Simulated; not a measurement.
The system is Re(0001)-c(4x2)-Sb, fcc site.

The cell holds 17 atoms: 16 Re and 1 Sb. Cell: a = 5.520 Å, b = 4.780 Å, c = 26.178 Å, α = 90.0°, β = 90.0°, γ = 90.0°. Vacuum lies along c.

```xyz
17
Lattice="5.5200 0.0000 0.0000 0.0000 4.7805 0.0000 0.0000 0.0000 26.1775" Properties=species:S:1:pos:R:3
Re    0.0000    1.5935    8.5000
Re    1.3800    3.9837    8.5000
Re    2.7600    1.5935    8.5000
Re    4.1400    3.9837    8.5000
Re    0.0000    0.0000   10.7287
Re    1.3800    2.3902   10.7287
Re    2.7600    0.0000   10.7287
Re    4.1400    2.3902   10.7287
Re    0.0185    1.5894   13.0166
Re    1.3800    3.9771   13.0594
Re    2.7415    1.5894   13.0166
Re    4.1400    3.9803   12.9652
Re   -0.0668   -0.0041   15.1508
Re    1.3800    2.3737   15.2394
Re    2.8268   -0.0041   15.1508
Re    4.1400    2.4031   15.0571
Sb    1.3800    0.3702   17.3766
```

Method: plane-wave DFT, PBE-D3(BJ), built-in PAW; Tersoff-Hamann images. Run with cutoff 420 eV, 12×12×1 k-mesh, Fermi-Dirac occupations, smearing width 0.05 eV, surface Re(0001)-c(4x2)-Sb, fcc site, biases (-0.3, -1, -2, 0.3, 1, 2) V, heights (3, 4.5) Å, PAW set soft 2. The in-plane cell was held at the value typed in, not relaxed. Spin-orbit coupling is left out, which matters for the bands of elements this heavy.

Q: What does the calculation give for the density of states against energy?

An odd count of 255 valence electrons without spin polarisation leaves states at the Fermi level. The most distinct maxima of the density of states lie at -1.50, -1.32, -1.23, -1.14 and -0.35 eV, the highest at -0.35 eV.

The density of states has structure finer than the step of the table below, so its rows give means over 0.25 eV, whole bins alone (the curve runs from -5 to 3.59 eV). Peaks (eV: height): -2.410: 29.6, -1.500: 32.9, -1.320: 35.0, -1.230: 33.2, -1.140: 34.7, -0.350: 38.8, -0.220: 29.2.

The density of states by energy, zero at the Fermi level; means over each step:

| energy (eV) | density of states (states/eV a cell) |
| --- | --- |
| -4.75 | 14.4 |
| -4.50 | 11.6 |
| -4.25 | 14.6 |
| -4.00 | 13.9 |
| -3.75 | 18.9 |
| -3.50 | 15.6 |
| -3.25 | 17.3 |
| -3.00 | 11.6 |
| -2.75 | 11.5 |
| -2.50 | 21.6 |
| -2.25 | 21.2 |
| -2.00 | 20.1 |
| -1.75 | 18.0 |
| -1.50 | 27.4 |
| -1.25 | 30.8 |
| -1.00 | 22.3 |
| -0.75 | 21.9 |
| -0.50 | 20.7 |
| -0.25 | 23.8 |
| 0.00 | 12.3 |
| 0.25 | 8.38 |
| 0.50 | 11.7 |
| 0.75 | 17.6 |
| 1.00 | 13.3 |
| 1.25 | 11.2 |
| 1.50 | 13.7 |
| 1.75 | 16.0 |
| 2.00 | 12.7 |
| 2.25 | 12.5 |
| 2.50 | 12.3 |
| 2.75 | 17.2 |
| 3.00 | 19.5 |
| 3.25 | 16.1 |

Measured cost of this study's runs, whether or not they are used above (PBE-D3(BJ), Re16Sb, 17 atoms, cutoff 420 eV), all on 4 threads of Arm Neoverse V1, shared host:

| run | k-mesh | wall time |
| --- | --- | --- |
| relaxation of atoms | 5×6×1 | 5.4 min |
| SCF and DOS | 12×12×1 | 4.4 min |
| SCF (altered settings) | 3×3×1 | 24 s |

[Logs are printed without paths, hosts, clocks, repeated set-up lines and the standing remarks that a program may print on its own settings, such as how far it seeks lower states.]

[Hosts, paths, dates, database ids (printed as entryN), source tags and the programs' standing remarks are cut or masked in the printed files.]
